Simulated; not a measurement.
# Thickness series of a TaC/AlN/ZrN junction, part 2 of 3

How fast does the current through TaC/AlN/ZrN fall with each added layer? The lower electrode is TaC rock salt(111), the upper one ZrN rock salt(111); the barrier is AlN wurtzite(0001) (whole bilayers). In the first transport cell, after relaxation, the nearest pair of electrode and barrier is C–N at 3.13 Å, at a slant, too long for a bond, at the lower face and N–Al at 1.92 Å, along the normal, at the upper one. A gap without bonds adds to the barrier. All share a net of side 3.149 Å, which strains the lower electrode by -0.6 %, the upper one by -3.2 % and the barrier by +0.6 %, against typed lattice constants near PBE's. The first steps treat the bulk electrodes alone.

PBE DFT, plane waves, PAW files (the session's first sound run).

So far, transmission at the Fermi level (a spin, zone mean): step 5 (transmission over a wide range of energy) 0.00600.

## 6. Conductance on a fine mesh, atomic planes in the barrier 4, gap between the electrodes 7.32 Å

System of this step: TaC/AlN/ZrN. The cell holds 34 atoms: 8 C, 7 Ta, 10 N, 2 Al and 7 Zr. Its edges and angles: a = 3.149 Å, b = 3.149 Å, c = 57.938 Å, α = 90.0°, β = 90.0°, γ = 120.0°. Regions: left electrode, 15 atoms (8 C and 7 Ta); barrier, 4 atoms (2 N and 2 Al); right electrode, 15 atoms (8 N and 7 Zr). Vacuum lies along c.

The conductance needs T(E) within ten thermal energies of the Fermi level, on steps under 1.5 kT, and a finer mesh (30×30), since the current can rest on few wavevectors.

input.yaml reads:

```yaml
crystal:
  lattice:
    - [3.149, 0.0, 0.0]
    - [-1.5745, 2.7271139965, 0.0]
    - [0.0, 0.0, 57.9377511664]
  atoms:
    - { symbol: C, position: [0.66666667, 0.33333333, 0.1208193252] }
    - { symbol: Ta, position: [0.0, 0.0, 0.1431981859] }
    - { symbol: C, position: [0.33333333, 0.66666667, 0.1655770465] }
    - { symbol: Ta, position: [0.66666667, 0.33333333, 0.1879559072] }
    - { symbol: C, position: [0.0, 0.0, 0.2103347679] }
    - { symbol: Ta, position: [0.33333333, 0.66666667, 0.2327136285] }
    - { symbol: C, position: [0.66666667, 0.33333333, 0.2550924892] }
    - { symbol: Ta, position: [0.0, 0.0, 0.2774713499] }
    - { symbol: C, position: [0.33333333, 0.66666667, 0.2998502105] }
    - { symbol: Ta, position: [0.66666667, 0.33333333, 0.3222290712] }
    - { symbol: C, position: [0.0, 0.0, 0.3446079319] }
    - { symbol: Ta, position: [0.33333333, 0.66666667, 0.3669867925] }
    - { symbol: C, position: [0.66666667, 0.33333333, 0.3893656532] }
    - { symbol: Ta, position: [0.0, 0.0, 0.4117445139] }
    - { symbol: C, position: [0.33333333, 0.66666667, 0.4289519459] }
    - { symbol: "N", position: [0.66666667, 0.33333333, 0.4729765185] }
    - { symbol: Al, position: [0.0, 0.0, 0.47793621] }
    - { symbol: "N", position: [0.0, 0.0, 0.5124503994] }
    - { symbol: Al, position: [0.66666667, 0.33333333, 0.522069335] }
    - { symbol: "N", position: [0.66666667, 0.33333333, 0.5552173044] }
    - { symbol: Zr, position: [0.0, 0.0, 0.5738542075] }
    - { symbol: "N", position: [0.33333333, 0.66666667, 0.5973408589] }
    - { symbol: Zr, position: [0.66666667, 0.33333333, 0.6208275102] }
    - { symbol: "N", position: [0.0, 0.0, 0.6443141615] }
    - { symbol: Zr, position: [0.33333333, 0.66666667, 0.6678008128] }
    - { symbol: "N", position: [0.66666667, 0.33333333, 0.6912874642] }
    - { symbol: Zr, position: [0.0, 0.0, 0.7147741155] }
    - { symbol: "N", position: [0.33333333, 0.66666667, 0.7382607668] }
    - { symbol: Zr, position: [0.66666667, 0.33333333, 0.7617474182] }
    - { symbol: "N", position: [0.0, 0.0, 0.7852340695] }
    - { symbol: Zr, position: [0.33333333, 0.66666667, 0.8087207208] }
    - { symbol: "N", position: [0.66666667, 0.33333333, 0.8322073721] }
    - { symbol: Zr, position: [0.0, 0.0, 0.8556940235] }
    - { symbol: "N", position: [0.33333333, 0.66666667, 0.8791806748] }
kpoints:
  mp_grid: { grid: [12, 12, 1] }
scf:
  occupations: { method: fermi_dirac, width: 0.1 }
  max_iter: 150
hamiltonian:
  xc: pbe
output:
  transmission:
    kmesh: [30, 30]
    e_range: [-0.26, 0.27]
    de: 0.0375
    leads: [[6, 8], [26, 28]]
```

Launch:

```bash
$ dft run input.yaml --threads 4 --pin off --max-ram 10240MiB --backend cpu --events-out ev --progress --plain --runs-dir out
```

Wall time 3.4 min (4 threads of Arm Neoverse V1, shared host); peak memory 2.6 GiB; 12 min of CPU time.

This step gave:

One spin. The transmission, zone mean by energy, zero at the Fermi level:

| energy (eV) | transmission, zone mean |
| --- | --- |
| -0.260 | 0.213 |
| -0.223 | 0.232 |
| -0.185 | 0.246 |
| -0.147 | 0.252 |
| -0.110 | 0.251 |
| -0.072 | 0.245 |
| -0.035 | 0.229 |
| 0.003 | 0.214 |
| 0.040 | 0.187 |
| 0.077 | 0.157 |
| 0.115 | 0.127 |
| 0.152 | 0.0881 |
| 0.190 | 0.0644 |
| 0.228 | 0.0517 |
| 0.265 | 0.0423 |

One spin. Open channels, zone mean against energy, zero at the Fermi level:

| energy (eV) | lower lead | upper lead |
| --- | --- | --- |
| -0.260 | 1.18 | 1.09 |
| -0.223 | 1.19 | 1.12 |
| -0.185 | 1.17 | 1.13 |
| -0.147 | 1.21 | 1.13 |
| -0.110 | 1.21 | 1.17 |
| -0.072 | 1.21 | 1.19 |
| -0.035 | 1.23 | 1.22 |
| 0.003 | 1.26 | 1.27 |
| 0.040 | 1.26 | 1.25 |
| 0.077 | 1.26 | 1.27 |
| 0.115 | 1.29 | 1.31 |
| 0.152 | 1.31 | 1.32 |
| 0.190 | 1.35 | 1.35 |
| 0.228 | 1.31 | 1.38 |
| 0.265 | 1.34 | 1.38 |

Transmission over k1 and k2. At 0.0025 eV from the Fermi level.

Ten even steps from '_' (0.000) to '@' (0.795), each cell a mean:
```
......::::::--++%%**==::::::..........____..____________....
........::::--++%%%%##==::::......::..____________________..
..::::::::::::++**====**==::::..::::::..____________________
::::::::::::::==++..__..==++--::::::::::::..______________..
::========--==**##..______--##++==--========..______________
::##@@##**==++##%%==::____..++%%##++==++##%%##::____________
::==%%##--......::@@**..::..******....__::++%%++::..______..
..::==**++..______--............==________::##++--....______
..::::::====::____::::..............::____..++++::::::......
....::::::--++==::++....................++--##++::::::::....
........::::--####@@..........::........==%%%%**--::::......
......::::::::++##--##....................##--**++--::::::..
........::::::==++..____::..............::::__..--++--::::::
....__....::--++**..______..................______::**++--::
::..______..--++%%==..____..%%====..::..==@@::______--####--
::__________..--%%%%**==--==**@@**__..__==**##++==--++##@@**
::______________--++++++====++**##::______::%%**++====++**++
::________________..::::::::::::==++--____..++++--::::::::::
....________________....::::::::::--++==::--**==::::::::::::
....____________________..::....::::::++####%%++::::::....::
......__________________..........::::::==##%%++--::::::....
..............::::::..............::....::------::..........
```
Columns: k1 (b1) from -0.5 to 0.467; rows upwards: k2 (b2) from -0.5 to 0.467.

G = 1.9e14 S/m² (1/G = 0.00528 Ω µm²). The largest error estimate is 103 %, from the leads' potential steps. In the worse lead the potential repeats within 77 meV, which the program flags as too much for a lead, so G carries that doubt. By hand, Landauer's formula with T at one energy: G = (e²/h) ΣT / A = 3.874e-5 S × 0.427 / 8.588 Å² = 1.9e14 S/m², with T summed over both spins. The printed value averages T over the Fermi window and is 0.98 times this.

## 7. Conductance, 38 atoms

System of this step: TaC/AlN/ZrN. The cell holds 38 atoms: 8 C, 7 Ta, 12 N, 4 Al and 7 Zr. Cell: a = 3.149 Å, b = 3.149 Å, c = 62.861 Å, α = 90.0°, β = 90.0°, γ = 120.0°. Regions: left electrode, 15 atoms (8 C and 7 Ta); barrier, 8 atoms (4 N and 4 Al); right electrode, 15 atoms (8 N and 7 Zr). Vacuum lies along c.

Barrier layers are added or taken out in the middle, and the relaxed faces stay.

input.yaml reads:

```yaml
crystal:
  lattice:
    - [3.149, 0.0, 0.0]
    - [-1.5745, 2.7271139965, 0.0]
    - [0.0, 0.0, 62.860740842]
  atoms:
    - { symbol: C, position: [0.66666667, 0.33333333, 0.1113572622] }
    - { symbol: Ta, position: [0.0, 0.0, 0.1319835043] }
    - { symbol: C, position: [0.33333333, 0.66666667, 0.1526097464] }
    - { symbol: Ta, position: [0.66666667, 0.33333333, 0.1732359886] }
    - { symbol: C, position: [0.0, 0.0, 0.1938622307] }
    - { symbol: Ta, position: [0.33333333, 0.66666667, 0.2144884728] }
    - { symbol: C, position: [0.66666667, 0.33333333, 0.2351147149] }
    - { symbol: Ta, position: [0.0, 0.0, 0.2557409571] }
    - { symbol: C, position: [0.33333333, 0.66666667, 0.2763671992] }
    - { symbol: Ta, position: [0.66666667, 0.33333333, 0.2969934413] }
    - { symbol: C, position: [0.0, 0.0, 0.3176196834] }
    - { symbol: Ta, position: [0.33333333, 0.66666667, 0.3382459256] }
    - { symbol: C, position: [0.66666667, 0.33333333, 0.3588721677] }
    - { symbol: Ta, position: [0.0, 0.0, 0.3794984098] }
    - { symbol: C, position: [0.33333333, 0.66666667, 0.3953582279] }
    - { symbol: "N", position: [0.66666667, 0.33333333, 0.4359349806] }
    - { symbol: Al, position: [0.0, 0.0, 0.4405062498] }
    - { symbol: "N", position: [0.0, 0.0, 0.4723174326] }
    - { symbol: Al, position: [0.66666667, 0.33333333, 0.4801667993] }
    - { symbol: "N", position: [0.66666667, 0.33333333, 0.511091445] }
    - { symbol: Al, position: [0.0, 0.0, 0.5198621297] }
    - { symbol: "N", position: [0.0, 0.0, 0.5506332401] }
    - { symbol: Al, position: [0.66666667, 0.33333333, 0.5594988609] }
    - { symbol: "N", position: [0.66666667, 0.33333333, 0.5900508203] }
    - { symbol: Zr, position: [0.0, 0.0, 0.6072281594] }
    - { symbol: "N", position: [0.33333333, 0.66666667, 0.6288754346] }
    - { symbol: Zr, position: [0.66666667, 0.33333333, 0.6505227099] }
    - { symbol: "N", position: [0.0, 0.0, 0.6721699852] }
    - { symbol: Zr, position: [0.33333333, 0.66666667, 0.6938172604] }
    - { symbol: "N", position: [0.66666667, 0.33333333, 0.7154645357] }
    - { symbol: Zr, position: [0.0, 0.0, 0.7371118109] }
    - { symbol: "N", position: [0.33333333, 0.66666667, 0.7587590862] }
    - { symbol: Zr, position: [0.66666667, 0.33333333, 0.7804063615] }
    - { symbol: "N", position: [0.0, 0.0, 0.8020536367] }
    - { symbol: Zr, position: [0.33333333, 0.66666667, 0.823700912] }
    - { symbol: "N", position: [0.66666667, 0.33333333, 0.8453481873] }
    - { symbol: Zr, position: [0.0, 0.0, 0.8669954625] }
    - { symbol: "N", position: [0.33333333, 0.66666667, 0.8886427378] }
kpoints:
  mp_grid: { grid: [12, 12, 1] }
scf:
  occupations: { method: fermi_dirac, width: 0.1 }
  max_iter: 150
hamiltonian:
  xc: pbe
output:
  transmission:
    kmesh: [30, 30]
    e_range: [-0.26, 0.27]
    de: 0.0375
    leads: [[6, 8], [30, 32]]
```

Elapsed: 4.2 min, on 4 threads; peak memory 2.9 GiB; 15 min of CPU time.

Numbers from this step:

| Item | Value |
| --- | --- |
| free energy | -107611.2821 eV |
| Fermi energy | 10.83 eV |
| transmission at the Fermi level (a spin, zone mean) | 0.01096 |
| potential step in the lower lead | 77.2 meV |
| potential step in the upper lead | 26 meV |
| junction conductance | 9.30e12 S/m² |
| error estimates by source, in the log's order | 0.3, 0, 12.1, 153.5, 2.1 % |
| resistance-area product beyond the leads | 0.1067 Ω um² |

One spin. Transmission, zone mean against energy, zero at the Fermi level:

| energy (eV) | transmission, zone mean |
| --- | --- |
| -0.260 | 0.00785 |
| -0.223 | 0.00909 |
| -0.185 | 0.0102 |
| -0.147 | 0.0112 |
| -0.110 | 0.0106 |
| -0.072 | 0.0117 |
| -0.035 | 0.0104 |
| 0.003 | 0.0110 |
| 0.040 | 0.00943 |
| 0.077 | 0.00898 |
| 0.115 | 0.0102 |
| 0.152 | 0.00226 |
| 0.190 | 0.00157 |
| 0.228 | 0.00122 |
| 0.265 | 0.00101 |

One spin. Table of open channels, zone mean by energy, zero at the Fermi level:

(Unchanged from step 6.)

Transmission over k1 and k2. At 0.0025 eV from the Fermi level.

Values, 12 rows by 16 columns, each cell a mean:
```
0.001 0.001 0.001 0.003 0.014 0.009 0.001 0.001 0.001 0.002 0.002 0.002 0.001 0.001 0.002 0.002
0.002 0.001 0.001 0.002 0.006 0.004 0.004 0.002 0.001 0.001 0.002 0.002 0.000 0.000 0.001 0.002
0.006 0.006 0.004 0.009 0.012 0.001 0.001 0.008 0.010 0.004 0.004 0.008 0.003 0.000 0.000 0.001
0.005 0.014 0.005 0.003 0.004 0.004 0.007 0.007 0.007 0.003 0.003 0.012 0.009 0.002 0.001 0.002
0.002 0.002 0.004 0.002 0.000 0.031 0.155 0.129 0.090 0.040 0.001 0.003 0.004 0.001 0.002 0.002
0.001 0.001 0.001 0.008 0.008 0.029 0.110 0.045 0.047 0.108 0.034 0.006 0.011 0.001 0.001 0.001
0.001 0.001 0.001 0.003 0.008 0.002 0.066 0.106 0.051 0.055 0.143 0.005 0.006 0.005 0.001 0.001
0.002 0.002 0.002 0.003 0.007 0.001 0.000 0.031 0.075 0.121 0.059 0.003 0.000 0.002 0.006 0.003
0.003 0.001 0.001 0.003 0.013 0.010 0.004 0.008 0.009 0.001 0.001 0.005 0.010 0.005 0.009 0.015
0.003 0.001 0.000 0.000 0.002 0.003 0.002 0.002 0.007 0.005 0.001 0.003 0.009 0.003 0.002 0.003
0.002 0.001 0.001 0.000 0.001 0.002 0.002 0.001 0.001 0.001 0.005 0.011 0.006 0.001 0.000 0.001
0.001 0.002 0.002 0.002 0.003 0.002 0.002 0.001 0.001 0.001 0.002 0.009 0.007 0.002 0.001 0.001
```
Columns: k1 (b1) from -0.5 to 0.467; rows upwards: k2 (b2) from -0.5 to 0.467.

G = 9.3e12 S/m² (1/G = 0.108 Ω µm²), 0.049 times the step before of this kind. The largest error estimate is 154 %, from the leads' potential steps. In the worse lead the potential repeats within 77 meV, which the program flags as too much for a lead, so G carries that doubt.

## 8. Conductance on a fine mesh, atomic planes in the barrier 12, gap between the electrodes 17.16 Å

System of this step: TaC/AlN/ZrN. The cell holds 42 atoms: 8 C, 7 Ta, 14 N, 6 Al and 7 Zr. Its edges and angles: a = 3.149 Å, b = 3.149 Å, c = 67.784 Å, α = 90.0°, β = 90.0°, γ = 120.0°. Regions: left electrode, 15 atoms (8 C and 7 Ta); barrier, 12 atoms (6 N and 6 Al); right electrode, 15 atoms (8 N and 7 Zr). Vacuum lies along c.

input.yaml reads:

```yaml
crystal:
  lattice:
    - [3.149, 0.0, 0.0]
    - [-1.5745, 2.7271139965, 0.0]
    - [0.0, 0.0, 67.7837305177]
  atoms:
    - { symbol: C, position: [0.66666667, 0.33333333, 0.1032696186] }
    - { symbol: Ta, position: [0.0, 0.0, 0.1223978202] }
    - { symbol: C, position: [0.33333333, 0.66666667, 0.1415260218] }
    - { symbol: Ta, position: [0.66666667, 0.33333333, 0.1606542233] }
    - { symbol: C, position: [0.0, 0.0, 0.1797824249] }
    - { symbol: Ta, position: [0.33333333, 0.66666667, 0.1989106265] }
    - { symbol: C, position: [0.66666667, 0.33333333, 0.2180388281] }
    - { symbol: Ta, position: [0.0, 0.0, 0.2371670296] }
    - { symbol: C, position: [0.33333333, 0.66666667, 0.2562952312] }
    - { symbol: Ta, position: [0.66666667, 0.33333333, 0.2754234328] }
    - { symbol: C, position: [0.0, 0.0, 0.2945516344] }
    - { symbol: Ta, position: [0.33333333, 0.66666667, 0.3136798359] }
    - { symbol: C, position: [0.66666667, 0.33333333, 0.3328080375] }
    - { symbol: Ta, position: [0.0, 0.0, 0.3519362391] }
    - { symbol: C, position: [0.33333333, 0.66666667, 0.3666441919] }
    - { symbol: "N", position: [0.66666667, 0.33333333, 0.4042739405] }
    - { symbol: Al, position: [0.0, 0.0, 0.408513208] }
    - { symbol: "N", position: [0.0, 0.0, 0.4380140116] }
    - { symbol: Al, position: [0.66666667, 0.33333333, 0.4452932953] }
    - { symbol: "N", position: [0.66666667, 0.33333333, 0.4739719491] }
    - { symbol: Al, position: [0.0, 0.0, 0.4821056374] }
    - { symbol: "N", position: [0.0, 0.0, 0.5106419068] }
    - { symbol: Al, position: [0.66666667, 0.33333333, 0.5179211905] }
    - { symbol: "N", position: [0.66666667, 0.33333333, 0.5465998443] }
    - { symbol: Al, position: [0.0, 0.0, 0.5547335326] }
    - { symbol: "N", position: [0.0, 0.0, 0.583269802] }
    - { symbol: Al, position: [0.66666667, 0.33333333, 0.5914915315] }
    - { symbol: "N", position: [0.66666667, 0.33333333, 0.6198245664] }
    - { symbol: Zr, position: [0.0, 0.0, 0.6357543514] }
    - { symbol: "N", position: [0.33333333, 0.66666667, 0.6558294307] }
    - { symbol: Zr, position: [0.66666667, 0.33333333, 0.6759045099] }
    - { symbol: "N", position: [0.0, 0.0, 0.6959795891] }
    - { symbol: Zr, position: [0.33333333, 0.66666667, 0.7160546683] }
    - { symbol: "N", position: [0.66666667, 0.33333333, 0.7361297476] }
    - { symbol: Zr, position: [0.0, 0.0, 0.7562048268] }
    - { symbol: "N", position: [0.33333333, 0.66666667, 0.776279906] }
    - { symbol: Zr, position: [0.66666667, 0.33333333, 0.7963549852] }
    - { symbol: "N", position: [0.0, 0.0, 0.8164300645] }
    - { symbol: Zr, position: [0.33333333, 0.66666667, 0.8365051437] }
    - { symbol: "N", position: [0.66666667, 0.33333333, 0.8565802229] }
    - { symbol: Zr, position: [0.0, 0.0, 0.8766553021] }
    - { symbol: "N", position: [0.33333333, 0.66666667, 0.8967303814] }
kpoints:
  mp_grid: { grid: [12, 12, 1] }
scf:
  occupations: { method: fermi_dirac, width: 0.1 }
  max_iter: 150
hamiltonian:
  xc: pbe
output:
  transmission:
    kmesh: [30, 30]
    e_range: [-0.26, 0.27]
    de: 0.0375
    leads: [[6, 8], [34, 36]]
```

Run time: 4.8 min. Hardware: 4 threads; peak memory 3.3 GiB.

One spin. Transmission, zone mean against energy, zero at the Fermi level:

| energy (eV) | transmission, zone mean |
| --- | --- |
| -0.260 | 6.8e-4 |
| -0.223 | 8.0e-4 |
| -0.185 | 9.3e-4 |
| -0.147 | 0.00119 |
| -0.110 | 0.00113 |
| -0.072 | 0.00112 |
| -0.035 | 0.00105 |
| 0.003 | 8.6e-4 |
| 0.040 | 6.2e-4 |
| 0.077 | 4.0e-4 |
| 0.115 | 3.0e-4 |
| 0.152 | 1.3e-4 |
| 0.190 | 1.0e-4 |
| 0.228 | 8.1e-5 |
| 0.265 | 6.8e-5 |

G = 7.5e11 S/m² (1/G = 1.33 Ω µm²), 0.081 times the step before of this kind. The largest error estimate is 64 %, from the leads' potential steps. In the worse lead the potential repeats within 26 meV, which the program flags as too much for a lead, so G carries that doubt.

## 9. Side by side

Times are for 4 threads of Arm Neoverse V1, shared host. Results by setting:

| no. | gap between the electrodes (Å) | junction conductance (S/m²) | resistance-area product beyond the leads (Ω um²) | time | memory (GiB) |
| --- | --- | --- | --- | --- | --- |
| 1 | 7.32 | 1.90e14 | 0.004385 | 3.4 min | 2.6 |
| 2 | 12.24 | 9.30e12 | 0.1067 | 4.2 min | 2.9 |
| 3 | 17.16 | 7.54e11 | 1.325 | 4.8 min | 3.3 |

The runs together. Transmission, zone mean against energy, zero at the Fermi level:

| energy (eV) | 7.32 | 12.24 | 17.16 |
| --- | --- | --- | --- |
| -0.260 | 0.213 | 0.00785 | 6.8e-4 |
| -0.223 | 0.232 | 0.00909 | 8.0e-4 |
| -0.185 | 0.246 | 0.0102 | 9.3e-4 |
| -0.147 | 0.252 | 0.0112 | 0.00119 |
| -0.110 | 0.251 | 0.0106 | 0.00113 |
| -0.072 | 0.245 | 0.0117 | 0.00112 |
| -0.035 | 0.229 | 0.0104 | 0.00105 |
| 0.003 | 0.214 | 0.0110 | 8.6e-4 |
| 0.040 | 0.187 | 0.00943 | 6.2e-4 |
| 0.077 | 0.157 | 0.00898 | 4.0e-4 |
| 0.115 | 0.127 | 0.0102 | 3.0e-4 |
| 0.152 | 0.0881 | 0.00226 | 1.3e-4 |
| 0.190 | 0.0644 | 0.00157 | 1.0e-4 |
| 0.228 | 0.0517 | 0.00122 | 8.1e-5 |
| 0.265 | 0.0423 | 0.00101 | 6.8e-5 |

## 10. Decay with thickness

This step: Fit of the logarithm of the conductance against the barrier's thickness, from PBE DFT, plane waves, PAW files.

No new run: the logarithm is fitted against the thickness.

This step gave:

```
decay constant of the conductance : 0.56 Å⁻¹
r.m.s. misfit of ln G             : 0.12
```

From the end points alone, β = ln(1.9e+14 / 7.54e+11) / 9.84 Å = 5.53 / 9.84 Å = 0.56 Å⁻¹. One end point carries an error estimate of 103 %; a factor of 2.0 on it would move β by 0.07 Å⁻¹.

(Continued in part 3 of 3.)

[Logs are printed without paths, hosts, clocks, repeated set-up lines and the standing remarks that a program may print on its own settings, such as how far it seeks lower states.]

[Hosts, paths, dates, database ids (printed as entryN), source tags and the programs' standing remarks are cut or masked in the printed files.]
